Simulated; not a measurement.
# RbZnH3 in Pmc2_1, a phase reached by a soft mode: a soft mode frozen in, part 2 of 3

Wanted: the energy along a soft mode of RbZnH3 in Pmc2_1, a phase reached by a soft mode and the structure at the end.

DFT PBEsol, scalar-relativistic, plane waves, PAW; PAW set soft_1.

So far. Step 2 (Modes at Γ): Before it was imposed, the acoustic sum rule was missed by 1.4e-4 eV/Å² and the charge sum rule by 0.0028 e. Small misses are needed for a sound result but don't prove that mesh and cutoff are converged. The lowest optical mode is imaginary, 22.6i cm⁻¹, so the energy falls along it. Step 3 (The mode frozen in, largest atomic shift 0 Å): At this level the gap is 2.94 eV on the k-mesh of the self-consistent run, which can miss the band edges.

The structure was built from a prototype and need not be the compound's stable phase.

**4. The mode frozen in, largest atomic shift 0.14 Å**

The atoms are moved along the unstable eigenvector, the largest shift by 0.14 Å, with the cell fixed.

File input.yaml:

```yaml
crystal:
  lattice:
    - [5.3682094141, 0.0, 0.0]
    - [0.0, 5.7773161094, 0.0]
    - [0.0, 0.0, 5.1417966217]
  atoms:
    - { symbol: Rb, position: [-0.0123525524, 0.2538979378, 0.4887926844] }
    - { symbol: Rb, position: [0.0123525524, 0.7461020622, 0.9887926844] }
    - { symbol: Zn, position: [0.5086687906, 0.823267104, 0.4662101615] }
    - { symbol: Zn, position: [0.4913312094, 0.176732896, 0.9662101615] }
    - { symbol: H, position: [0.5094395946, 0.9315887631, 0.1525562933] }
    - { symbol: H, position: [0.214804647, 0.2779061038, 0.9973086126] }
    - { symbol: H, position: [0.4905604054, 0.0684112369, 0.6525562933] }
    - { symbol: H, position: [0.2507901068, 0.6871655774, 0.4936058734] }
    - { symbol: H, position: [0.785195353, 0.7220938962, 0.4973086126] }
    - { symbol: H, position: [0.7492098932, 0.3128344226, 0.9936058734] }
kpoints:
  mp_grid: { grid: [4, 4, 4] }
hamiltonian:
  xc: pbesol
  pseudopotentials: { kind: paw, paw: { folder: soft_1 }, xc_functional: pbe }
scf:
  occupations: { method: gaussian, width: 0.02 }
output:
  forces: true
  stress: true
  eigenvalues: true
  write_density: true
  write_potential: true
  elf: true
  volumetric_format: npy
```

On the command line:

```sh
dft run input.yaml --threads 4 --pin off --max-ram 16384MiB --backend cpu --events-out ev --progress --plain --runs-dir out
```

Numbers of over 12 decimals in the logs are rounded to 6 here.

What it wrote:

```text
[...]
Crystal: 10 atoms, lattice volume = 159.467 Å³
Basis set: ecut = 420 eV, 3123 PW (Γ), exchange–correlation on 72×80×72 points (8 copies of the dense FFT grid, shifted against one another)
Bands: 34, of which v1, the nominal top of the filled ones, is band 24 counted from 1 (23 counted from 0)
Symmetry: 2 space group operations
[...]
k-points: 30 of 64 (time reversal used)
[...]
k-point 0: bands = [... 20 lower, 1.5016, 1.5887, 1.8184, 2.3985, 6.1440, 6.5001, 6.9508, 7.5315, ... 6 higher]
  k-point 1: bands = [... 20 lower, 1.4319, 1.6356, 1.7869, 2.1647, 6.5374, 6.9309, 7.2397, 7.3907, ... 6 higher]
  k-point 2: bands = [... 20 lower, 1.6389, 1.6389, 1.8567, 1.8567, 6.5050, 6.5050, 7.5718, 7.5718, ... 6 higher]
  k-point 29: bands = [... 20 lower, 1.2781, 1.2781, 1.6573, 1.6573, 6.3962, 6.3962, 8.8279, 8.8279, ... 6 higher]
[key lines of the parts left out:]
SCF converged after 10 iterations
Free energy (F): -13091.142437 eV
Fermi energy:    4.225045 eV
P = ⅓ Tr σ = -0.0867 GPa (-0.867 kbar)
```

Elapsed: 5.2 s, on 4 threads of Arm Neoverse V2, shared host; peak memory 0.48 GiB; 20 s of CPU time.

This step gave:

```
pressure                         : -0.08668 GPa
gap on the k-mesh                : 2.956 eV
energy from the undistorted cell : -0.054 meV/atom
```

The energy, extrapolated to zero smearing, is -0.05 meV/atom against the undistorted cell.

The run ends at a pressure of -0.09 GPa, with forces up to 0.038 eV/Å.

**5. Energy along the mode, all amplitudes (two of the runs are shown above)**

An imaginary frequency means negative curvature, so the energy should fall and then rise again as anharmonic terms take over.

This step gave:

```yaml
depth_at_the_lowest_point_sampled: 0.054 meV/atom
largest_atomic_shift_at_that_point: 0.14 Å
```

Table of energy from the parent by largest atomic shift:

```csv
largest atomic shift (Å),energy from the parent (meV/atom)
0.000,0
0.040,-0.008
0.080,-0.029
0.140,-0.054
0.220,0.05
0.320,0.81
0.450,4.06
```

Displacement at unit largest shift by atom:

```csv
atom,x (Å),y (Å),z (Å),size
Rb1,-0.47,0.00,0.00,0.47
Rb2,0.47,0.00,0.00,0.47
Zn3,0.33,0.00,0.00,0.33
Zn4,-0.33,0.00,0.00,0.33
H5,0.36,0.00,0.00,0.36
H6,-0.69,-0.72,0.07,1.00
H7,-0.36,0.00,0.00,0.36
H8,0.69,-0.72,-0.07,1.00
H9,0.69,0.72,0.07,1.00
H10,-0.69,0.72,-0.07,1.00
```

The lowest of the steps tried is at 0.14 Å, 0.054 meV/atom below the parent; the bottom of the well need not coincide with a step.

**6. Relaxation from the frozen mode**

Starting from the lowest point found, all atoms and the cell are let go, so that strain and other modes of the same symmetry can join in.

Changes to input.yaml since step 4:

```diff
@@ -22,3 +22,3 @@
 scf:
-  occupations: { method: gaussian, width: 0.02 }
+  occupations: { method: fixed }
 output:
@@ -27,5 +27,6 @@
   eigenvalues: true
-  write_density: true
-  write_potential: true
-  elf: true
-  volumetric_format: npy
+relax:
+  adjacent_minimum: "off"
+  f_tol: 0.002
+  max_steps: 120
+  cell: { stress_tol: 0.03 }
```

What it wrote:

```text
[...]
Crystal: 10 atoms, lattice volume = 159.467 Å³
Basis set: ecut = 420 eV, 3123 PW (Γ), exchange–correlation on 72×80×72 points (8 copies of the dense FFT grid, shifted against one another)
Bands: 34, of which v1, the nominal top of the filled ones, is band 24 counted from 1 (23 counted from 0)
Symmetry: 2 space group operations
[...]
k-points: 30 of 64 (time reversal used)
[...]
SCF iter   1: F=—  HF=-13095.555303 eV  |F-HF|=—  |Δ(HF+E_count)|=         —  Δρ=1.18e-1  dr2=1.73e1  ethr=3.10e-3  ⟨swp⟩=4.8  Hψ=4033  notcnv=0  defer=226
[...]
SCF iter  10: F=-13091.142437 eV  HF=-13091.142437 eV  |F-HF|=2.02e-9  |Δ(HF+E_count)|=   1.60e-8  Δρ=3.05e-6  dr2=1.31e-8  ethr=2.08e-10  ⟨swp⟩=14.7  Hψ=6747  notcnv=0
SCF 1 converged in 10 iterations: F = -13091.142437 eV  dr2 = 1.31e-8
[...]
relax step   1: F+E_penalty+E_count = -13091.14243745 eV  Δ(F+E_penalty+E_count) = +0.000e0 eV  max|allowed force component| = 3.717e-2 eV/Å  Δτ_max = 0.0000 Å  P = -0.087 GPa  Ω = 159.467 Å³  (10 SCF iters, dr2 threshold 1.00e-7 eV, accepted)
Crystal: 10 atoms, lattice volume = 159.578 Å³
Basis set: ecut = 420 eV, 3119 PW (Γ), exchange–correlation on 72×80×72 points (8 copies of the dense FFT grid, shifted against one another)
[...]
iter 1 solved again at ethr=1.48e-6 eV; its pass at ethr=3.10e-3 eV (dr2=7.11e-4 eV) is discarded
[...]
SCF iter   6: F=-13091.143032 eV  HF=-13091.143032 eV  |F-HF|=1.41e-8  |Δ(HF+E_count)|=   1.65e-8  Δρ=5.22e-6  dr2=3.27e-8  ethr=1.93e-10  ⟨swp⟩=11.7  Hψ=6207  notcnv=0
SCF 2 converged in 6 iterations: F = -13091.143032 eV  dr2 = 3.27e-8
relax step   2: F+E_penalty+E_count = -13091.14303166 eV  Δ(F+E_penalty+E_count) = -5.942e-4 eV  max|allowed force component| = 1.216e-2 eV/Å  Δτ_max = 0.0183 Å  P = -0.035 GPa  Ω = 159.578 Å³  energy of the carried Pulay correction = -4.450e-5 eV  (6 SCF iters, dr2 threshold 9.28e-8 eV, accepted)
Crystal: 10 atoms, lattice volume = 159.471 Å³
Basis set: ecut = 420 eV, 3113 PW (Γ), exchange–correlation on 72×80×72 points (8 copies of the dense FFT grid, shifted against one another)
[...]
SCF iter   5: F=-13091.143420 eV  HF=-13091.143420 eV  |F-HF|=8.04e-9  |Δ(HF+E_count)|=   1.92e-7  Δρ=4.93e-6  dr2=2.67e-8  ethr=5.63e-11  ⟨swp⟩=10.5  Hψ=7127  notcnv=0
SCF 3 converged in 5 iterations: F = -13091.143420 eV  dr2 = 2.67e-8
relax step   3: F+E_penalty+E_count = -13091.14341984 eV  Δ(F+E_penalty+E_count) = -3.882e-4 eV  max|allowed force component| = 8.793e-3 eV/Å  Δτ_max = 0.0095 Å  P = +0.007 GPa  Ω = 159.471 Å³  energy of the carried Pulay correction = -1.675e-6 eV  (5 SCF iters, dr2 threshold 2.70e-8 eV, accepted)
[... from here on, the SCF cycles and remarks between the steps are left out ...]
relax step   4: F+E_penalty+E_count = -13091.14389245 eV  Δ(F+E_penalty+E_count) = -4.726e-4 eV  max|allowed force component| = 8.911e-3 eV/Å  Δτ_max = 0.0238 Å  P = -0.036 GPa  Ω = 159.684 Å³  energy of the carried Pulay correction = -8.734e-5 eV  (7 SCF iters, dr2 threshold 7.80e-9 eV, accepted)
relax step   5: F+E_penalty+E_count = -13091.14432054 eV  Δ(F+E_penalty+E_count) = -4.281e-4 eV  max|allowed force component| = 9.598e-2 eV/Å  Δτ_max = 0.1775 Å  P = -0.330 GPa  Ω = 160.631 Å³  energy of the carried Pulay correction = -4.664e-4 eV  (8 SCF iters, dr2 threshold 8.46e-9 eV, accepted)
relax step   6: F+E_penalty+E_count = -13091.14637063 eV  Δ(F+E_penalty+E_count) = -2.050e-3 eV  max|allowed force component| = 2.614e-2 eV/Å  Δτ_max = 0.0512 Å  P = -0.092 GPa  Ω = 160.035 Å³  energy of the carried Pulay correction = -2.281e-4 eV  (6 SCF iters, dr2 threshold 1.00e-6 eV, accepted)
relax step   7: F+E_penalty+E_count = -13091.14805083 eV  Δ(F+E_penalty+E_count) = -1.680e-3 eV  max|allowed force component| = 2.886e-2 eV/Å  Δτ_max = 0.0518 Å  P = -0.083 GPa  Ω = 159.922 Å³  energy of the carried Pulay correction = -1.830e-4 eV  (7 SCF iters, dr2 threshold 5.94e-8 eV, accepted)
relax step   8: F+E_penalty+E_count = -13091.15144037 eV  Δ(F+E_penalty+E_count) = -3.390e-3 eV  max|allowed force component| = 9.827e-2 eV/Å  Δτ_max = 0.1959 Å  P = -0.212 GPa  Ω = 159.423 Å³  energy of the carried Pulay correction = +1.756e-5 eV  (8 SCF iters, dr2 threshold 9.37e-8 eV, accepted)
relax step   9: F+E_penalty+E_count = -13091.15376126 eV  Δ(F+E_penalty+E_count) = -2.321e-3 eV  max|allowed force component| = 3.232e-2 eV/Å  Δτ_max = 0.0199 Å  P = +0.009 GPa  Ω = 158.995 Å³  energy of the carried Pulay correction = +1.900e-4 eV  (5 SCF iters, dr2 threshold 7.91e-7 eV, accepted)
relax step  10: F+E_penalty+E_count = -13091.15380736 eV  Δ(F+E_penalty+E_count) = -4.611e-5 eV  max|allowed force component| = 2.205e-2 eV/Å  Δτ_max = 0.0322 Å  P = -0.029 GPa  Ω = 159.688 Å³  energy of the carried Pulay correction = -8.893e-5 eV  (7 SCF iters, dr2 threshold 6.53e-8 eV, accepted)
relax step  11: F+E_penalty+E_count = -13091.15486905 eV  Δ(F+E_penalty+E_count) = -1.062e-3 eV  max|allowed force component| = 3.265e-2 eV/Å  Δτ_max = 0.0850 Å  P = -0.064 GPa  Ω = 159.115 Å³  energy of the carried Pulay correction = +1.418e-4 eV  (7 SCF iters, dr2 threshold 3.04e-8 eV, accepted)
relax step  12: F+E_penalty+E_count = -13091.15521365 eV  Δ(F+E_penalty+E_count) = -3.446e-4 eV  max|allowed force component| = 1.058e-2 eV/Å  Δτ_max = 0.0213 Å  P = +0.003 GPa  Ω = 159.057 Å³  energy of the carried Pulay correction = +1.652e-4 eV  (6 SCF iters, dr2 threshold 6.66e-8 eV, accepted)
relax step  13: F+E_penalty+E_count = -13091.15539609 eV  Δ(F+E_penalty+E_count) = -1.824e-4 eV  max|allowed force component| = 8.352e-3 eV/Å  Δτ_max = 0.0143 Å  P = -0.016 GPa  Ω = 159.159 Å³  energy of the carried Pulay correction = +1.240e-4 eV  (7 SCF iters, dr2 threshold 6.99e-9 eV, accepted)
relax step  14: F+E_penalty+E_count = -13091.15547120 eV  Δ(F+E_penalty+E_count) = -7.511e-5 eV  max|allowed force component| = 7.173e-3 eV/Å  Δτ_max = 0.0093 Å  P = -0.012 GPa  Ω = 159.250 Å³  energy of the carried Pulay correction = +8.734e-5 eV  (7 SCF iters, dr2 threshold 5.15e-9 eV, accepted)
relax step  15: F+E_penalty+E_count = -13091.15558370 eV  Δ(F+E_penalty+E_count) = -1.125e-4 eV  max|allowed force component| = 6.327e-3 eV/Å  Δτ_max = 0.0240 Å  P = -0.007 GPa  Ω = 159.334 Å³  energy of the carried Pulay correction = +5.346e-5 eV  (7 SCF iters, dr2 threshold 3.39e-9 eV, accepted)
[...]
relax step  39: F+E_penalty+E_count = -13091.30679117 eV  Δ(F+E_penalty+E_count) = -1.982e-4 eV  max|allowed force component| = 5.380e-3 eV/Å  Δτ_max = 0.0115 Å  P = -0.019 GPa  Ω = 167.431 Å³  energy of the carried Pulay correction = -1.691e-3 eV  (9 SCF iters, accepted)
relax step  40: F+E_penalty+E_count = -13091.30676086 eV  Δ(F+E_penalty+E_count) = +3.032e-5 eV  max|allowed force component| = 8.653e-3 eV/Å  Δτ_max = 0.0131 Å  P = -0.028 GPa  Ω = 167.470 Å³  energy of the carried Pulay correction = -1.710e-3 eV  (7 SCF iters, dr2 threshold 2.79e-9 eV, rejected (line search))
relax step  41: F+E_penalty+E_count = -13091.30691332 eV  Δ(F+E_penalty+E_count) = -1.222e-4 eV  max|allowed force component| = 3.358e-3 eV/Å  Δτ_max = 0.0063 Å  P = -0.010 GPa  Ω = 167.345 Å³  energy of the carried Pulay correction = -1.654e-3 eV  (9 SCF iters, accepted)
relax step  42: F+E_penalty+E_count = -13091.30700664 eV  Δ(F+E_penalty+E_count) = -9.331e-5 eV  max|allowed force component| = 1.005e-3 eV/Å  Δτ_max = 0.0076 Å  P = +0.001 GPa  Ω = 167.227 Å³  energy of the carried Pulay correction = -1.603e-3 eV  (8 SCF iters, dr2 threshold 7.05e-10 eV, accepted)
relax step  43: F+E_penalty+E_count = -13091.30710727 eV  Δ(F+E_penalty+E_count) = -1.006e-4 eV  max|allowed force component| = 1.254e-3 eV/Å  Δτ_max = 0.0166 Å  P = +0.004 GPa  Ω = 167.074 Å³  energy of the carried Pulay correction = -1.539e-3 eV  (9 SCF iters, accepted)
relax step  44: F+E_penalty+E_count = -13091.30711871 eV  Δ(F+E_penalty+E_count) = -1.145e-5 eV  max|allowed force component| = 1.036e-3 eV/Å  Δτ_max = 0.0041 Å  P = +0.004 GPa  Ω = 167.056 Å³  energy of the carried Pulay correction = -1.531e-3 eV  (8 SCF iters, accepted)
relax step  45: F+E_penalty+E_count = -13091.30994537 eV  Δ(F+E_penalty+E_count) = -2.827e-3 eV  max|allowed force component| = 9.282e-4 eV/Å  Δτ_max = 0.0000 Å  P = +0.008 GPa  Ω = 167.056 Å³  stress off target by 3.94e-2 GPa  SCF on the basis re-selected at this cell (its energy is not comparable with the rows above)  (8 SCF iters)
relax step  46: F+E_penalty+E_count = -13091.31014392 eV  Δ(F+E_penalty+E_count) = -1.985e-4 eV  max|allowed force component| = 1.340e-3 eV/Å  Δτ_max = 0.0308 Å  P = +0.008 GPa  Ω = 166.809 Å³  energy of the carried Pulay correction = +9.525e-5 eV  (7 SCF iters, dr2 threshold 3.89e-9 eV, accepted)
relax step  47: F+E_penalty+E_count = -13091.31018467 eV  Δ(F+E_penalty+E_count) = -4.075e-5 eV  max|allowed force component| = 1.961e-3 eV/Å  Δτ_max = 0.0065 Å  P = +0.005 GPa  Ω = 166.785 Å³  energy of the carried Pulay correction = +1.051e-4 eV  (6 SCF iters, dr2 threshold 5.07e-9 eV, accepted)
relax step  48: F+E_penalty+E_count = -13091.31022082 eV  Δ(F+E_penalty+E_count) = -3.615e-5 eV  max|allowed force component| = 5.083e-3 eV/Å  Δτ_max = 0.0194 Å  P = +0.003 GPa  Ω = 166.833 Å³  energy of the carried Pulay correction = +9.199e-5 eV  (7 SCF iters, dr2 threshold 2.67e-9 eV, accepted)
relax step  49: F+E_penalty+E_count = -13091.31002445 eV  Δ(F+E_penalty+E_count) = +1.964e-4 eV  max|allowed force component| = 1.073e-2 eV/Å  Δτ_max = 0.0183 Å  P = -0.000 GPa  Ω = 166.908 Å³  energy of the carried Pulay correction = +6.864e-5 eV  (7 SCF iters, dr2 threshold 1.61e-9 eV, rejected (line search))
relax step  50: F+E_penalty+E_count = -13091.31024370 eV  Δ(F+E_penalty+E_count) = -2.288e-5 eV  max|allowed force component| = 1.524e-3 eV/Å  Δτ_max = 0.0041 Å  P = +0.002 GPa  Ω = 166.876 Å³  energy of the carried Pulay correction = +7.643e-5 eV  (9 SCF iters, accepted)
relax step  51: F+E_penalty+E_count = -13091.31011539 eV  Δ(F+E_penalty+E_count) = +1.283e-4 eV  max|allowed force component| = 7.693e-3 eV/Å  Δτ_max = 0.0095 Å  P = -0.004 GPa  Ω = 166.975 Å³  energy of the carried Pulay correction = +3.710e-5 eV  (8 SCF iters, rejected (line search))
relax step  52: F+E_penalty+E_count = -13091.31023811 eV  Δ(F+E_penalty+E_count) = +5.593e-6 eV  max|allowed force component| = 4.269e-4 eV/Å  Δτ_max = 0.0017 Å  P = +0.000 GPa  Ω = 166.900 Å³  energy of the carried Pulay correction = +6.679e-5 eV  (8 SCF iters, accepted)
[...]
SCF iter   6: F=-13091.310229 eV  HF=-13091.310229 eV  |F-HF|=1.24e-10  |Δ(HF+E_count)|=   6.45e-9  Δρ=7.45e-8  dr2=1.52e-11  ethr=1.00e-12  ⟨swp⟩=13.9  Hψ=7624  notcnv=0
SCF 53 converged in 6 iterations: F = -13091.310229 eV  dr2 = 1.52e-11
relax step  53: F+E_penalty+E_count = -13091.31022891 eV  Δ(F+E_penalty+E_count) = +9.203e-6 eV  max|allowed force component| = 4.042e-4 eV/Å  Δτ_max = 0.0000 Å  P = +0.000 GPa  Ω = 166.900 Å³  stress off target by 4.55e-3 GPa  SCF on the basis re-selected at this cell (its energy is not comparable with the rows above)  (6 SCF iters)
basis re-selected at this cell: Δ(F+E_penalty+E_count) = +9.203e-6 eV, ΔP = +0.000 GPa vs the last step (what re-selecting the basis moved, of the pressure what is left beyond the Pulay correction that the steps carried, after the strain that the cell walked since its last selection, with what the two solves' SCF thresholds leave and, on support functions, any second-order correction that the steps lacked; it is no m [...]
SCF converged after 6 iterations
Free energy (F): -13091.310229 eV
[...]
Internal energy: -13091.310229 eV  (E = F + TS)
E sigma→0 (E₀):  -13091.310229 eV
Fermi energy:    2.127024 eV
[...]
--- Forces (eV/Å), atoms counted from 1 ---
  atom   1  Rb     0.00007762     0.00001161     0.00012156
  atom   2  Rb    -0.00007762    -0.00001161     0.00012156
  atom   3  Zn     0.00010836    -0.00033234    -0.00027259
  atom   4  Zn    -0.00010836     0.00033234    -0.00027259
  atom   5  H     -0.00003844    -0.00007943     0.00040421
  atom   6  H      0.00027383    -0.00019364    -0.00012198
  atom   7  H      0.00003844     0.00007943     0.00040421
  atom   8  H      0.00000944    -0.00010644    -0.00013125
  atom   9  H     -0.00027383     0.00019364    -0.00012198
  atom  10  H     -0.00000944     0.00010644    -0.00013125
  max |Σ_I F_I| component: 8.74e-8 eV/Å
--- Stress (GPa, compression-positive) ---
       -0.002135       0.003542       0.000000
        0.003542       0.002671      -0.000000
        0.000000      -0.000000       0.000015
  P = ⅓ Tr σ = 0.0002 GPa (0.002 kbar)
--- Band table (eV; the first three rows and the last of 30) ---
  k-point 0: bands = [... 20 lower, 1.3329, 1.3641, 1.4406, 1.9034, 5.8874, 6.4986, 6.8418, 7.5837, ... 6 higher]
  k-point 1: bands = [... 20 lower, 0.8192, 1.2980, 1.3858, 1.6809, 6.1199, 6.3123, 7.3273, 7.6133, ... 6 higher]
  k-point 2: bands = [... 20 lower, 1.0322, 1.0322, 1.3677, 1.3677, 5.9585, 5.9585, 7.8496, 7.8496, ... 6 higher]
  k-point 29: bands = [... 20 lower, 0.9990, 0.9990, 1.2682, 1.2682, 6.3189, 6.3189, 8.4363, 8.4363, ... 6 higher]
--- Relaxed structure (50 steps of the walk, 42 accepted, 3 SCFs on fresh bases) ---
  F+E_penalty+E_count = -13091.31022891 eV   max|allowed force component| = 4.042e-4 eV/Å   (the final SCF, on the basis selected at the relaxed cell)
  cell:  # Å, volume = 166.9002 Å³
    - [5.587803, 1.196483, 0.0]
    - [1.287666, 6.511784, 0.0]
    - [0.0, 0.0, 4.789666]
  atoms:
    - { symbol: Rb, position: [-0.147066, 0.283189, 0.506995] }
    - { symbol: Rb, position: [0.147066, 0.716811, 1.006995] }
    - { symbol: Zn, position: [0.576556, 0.855882, 0.463538] }
    - { symbol: Zn, position: [0.423444, 0.144118, 0.963538] }
    - { symbol: H, position: [0.559204, 0.892976, 0.103283] }
    - { symbol: H, position: [0.120292, 0.254264, 1.013202] }
    - { symbol: H, position: [0.440796, 0.107024, 0.603283] }
    - { symbol: H, position: [0.412596, 0.710368, 0.511455] }
    - { symbol: H, position: [0.879708, 0.745736, 0.513202] }
    - { symbol: H, position: [0.587404, 0.289632, 1.011455] }
```

Elapsed: 3.6 min, on 4 threads; peak memory 0.54 GiB; 14 min of CPU time.

Relaxation path (22 of 53):

```csv
step,energy less that of the first step (eV),largest force component (eV/Å),pressure (GPa),volume (Å³)
1,0.0000,0.0372,-0.09,159.47
3,-0.0010,0.0088,0.01,159.47
6,-0.0039,0.0261,-0.09,160.03
8,-0.0090,0.0983,-0.21,159.42
11,-0.0124,0.0326,-0.06,159.11
13,-0.0130,0.0084,-0.02,159.16
16,-0.0134,0.0159,0.01,159.59
18,-0.0102,0.0750,0.33,162.12
21,-0.0547,0.0579,-0.01,165.85
23,-0.0908,0.0540,0.16,164.81
26,-0.0941,0.1221,-0.05,162.97
28,-0.0993,0.0160,0.01,163.25
31,-0.0998,0.0011,0.00,163.08
33,-0.1428,0.0150,0.15,164.33
36,-0.1638,0.0294,-0.01,167.53
38,-0.1640,0.0218,-0.03,167.44
41,-0.1645,0.0034,-0.01,167.34
43,-0.1647,0.0013,0.00,167.07
46,-0.1677,0.0013,0.01,166.81
48,-0.1678,0.0051,0.00,166.83
51,-0.1677,0.0077,0.00,166.97
53*,-0.1678,0.0004,0.00,166.90
```

Relaxation steps marked * repeat the geometry before them on a plane-wave basis chosen anew for their cell, so energy and pressure can jump there. Other such steps can lie between the rows shown. Relaxation steps 18, 24, 26, 28, 38, 40, 49, 51 were tried and not accepted.

Forces are held to the 2 operations that the run works with; a distortion that breaks them can't arise in this run.

```csv
cell as run,before,after,change
a (Å),5.368,5.714,+6.5 %
b (Å),5.777,6.638,+14.9 %
c (Å),5.142,4.790,-6.8 %
γ (°),90.00,66.73,-25.9 %
volume (Å³/atom),15.95,16.69,+4.7 %
```

The atoms that moved most (Å, as changes of fractional coordinates times the final cell):

```csv
atom,dx,dy,dz,length
H8,0.934,0.345,0.085,0.999
H10,-0.934,-0.345,0.085,0.999
Rb1,-0.715,0.030,0.087,0.721
Rb2,0.715,-0.030,0.087,0.721
H6,-0.559,-0.267,0.076,0.624
H9,0.559,0.267,0.076,0.624
Zn3,0.421,0.294,-0.013,0.514
Zn4,-0.421,-0.294,-0.013,0.514
```

Numbers from this step:

```yaml
pressure: 1.84e-4 GPa
gap_on_the_k_mesh: 3.535 eV
volume_per_atom: 16.69 Å³
```

The distorted start has space group P2_1; the relaxation ends in P2_1.

(Part 2 of 3 ends here.)

[Logs are printed without paths, hosts, clocks, repeated set-up lines and the standing remarks that a program may print on its own settings, such as how far it seeks lower states.]

[Hosts, paths, dates, database ids (printed as entryN), source tags and the programs' standing remarks are cut or masked in the printed files.]
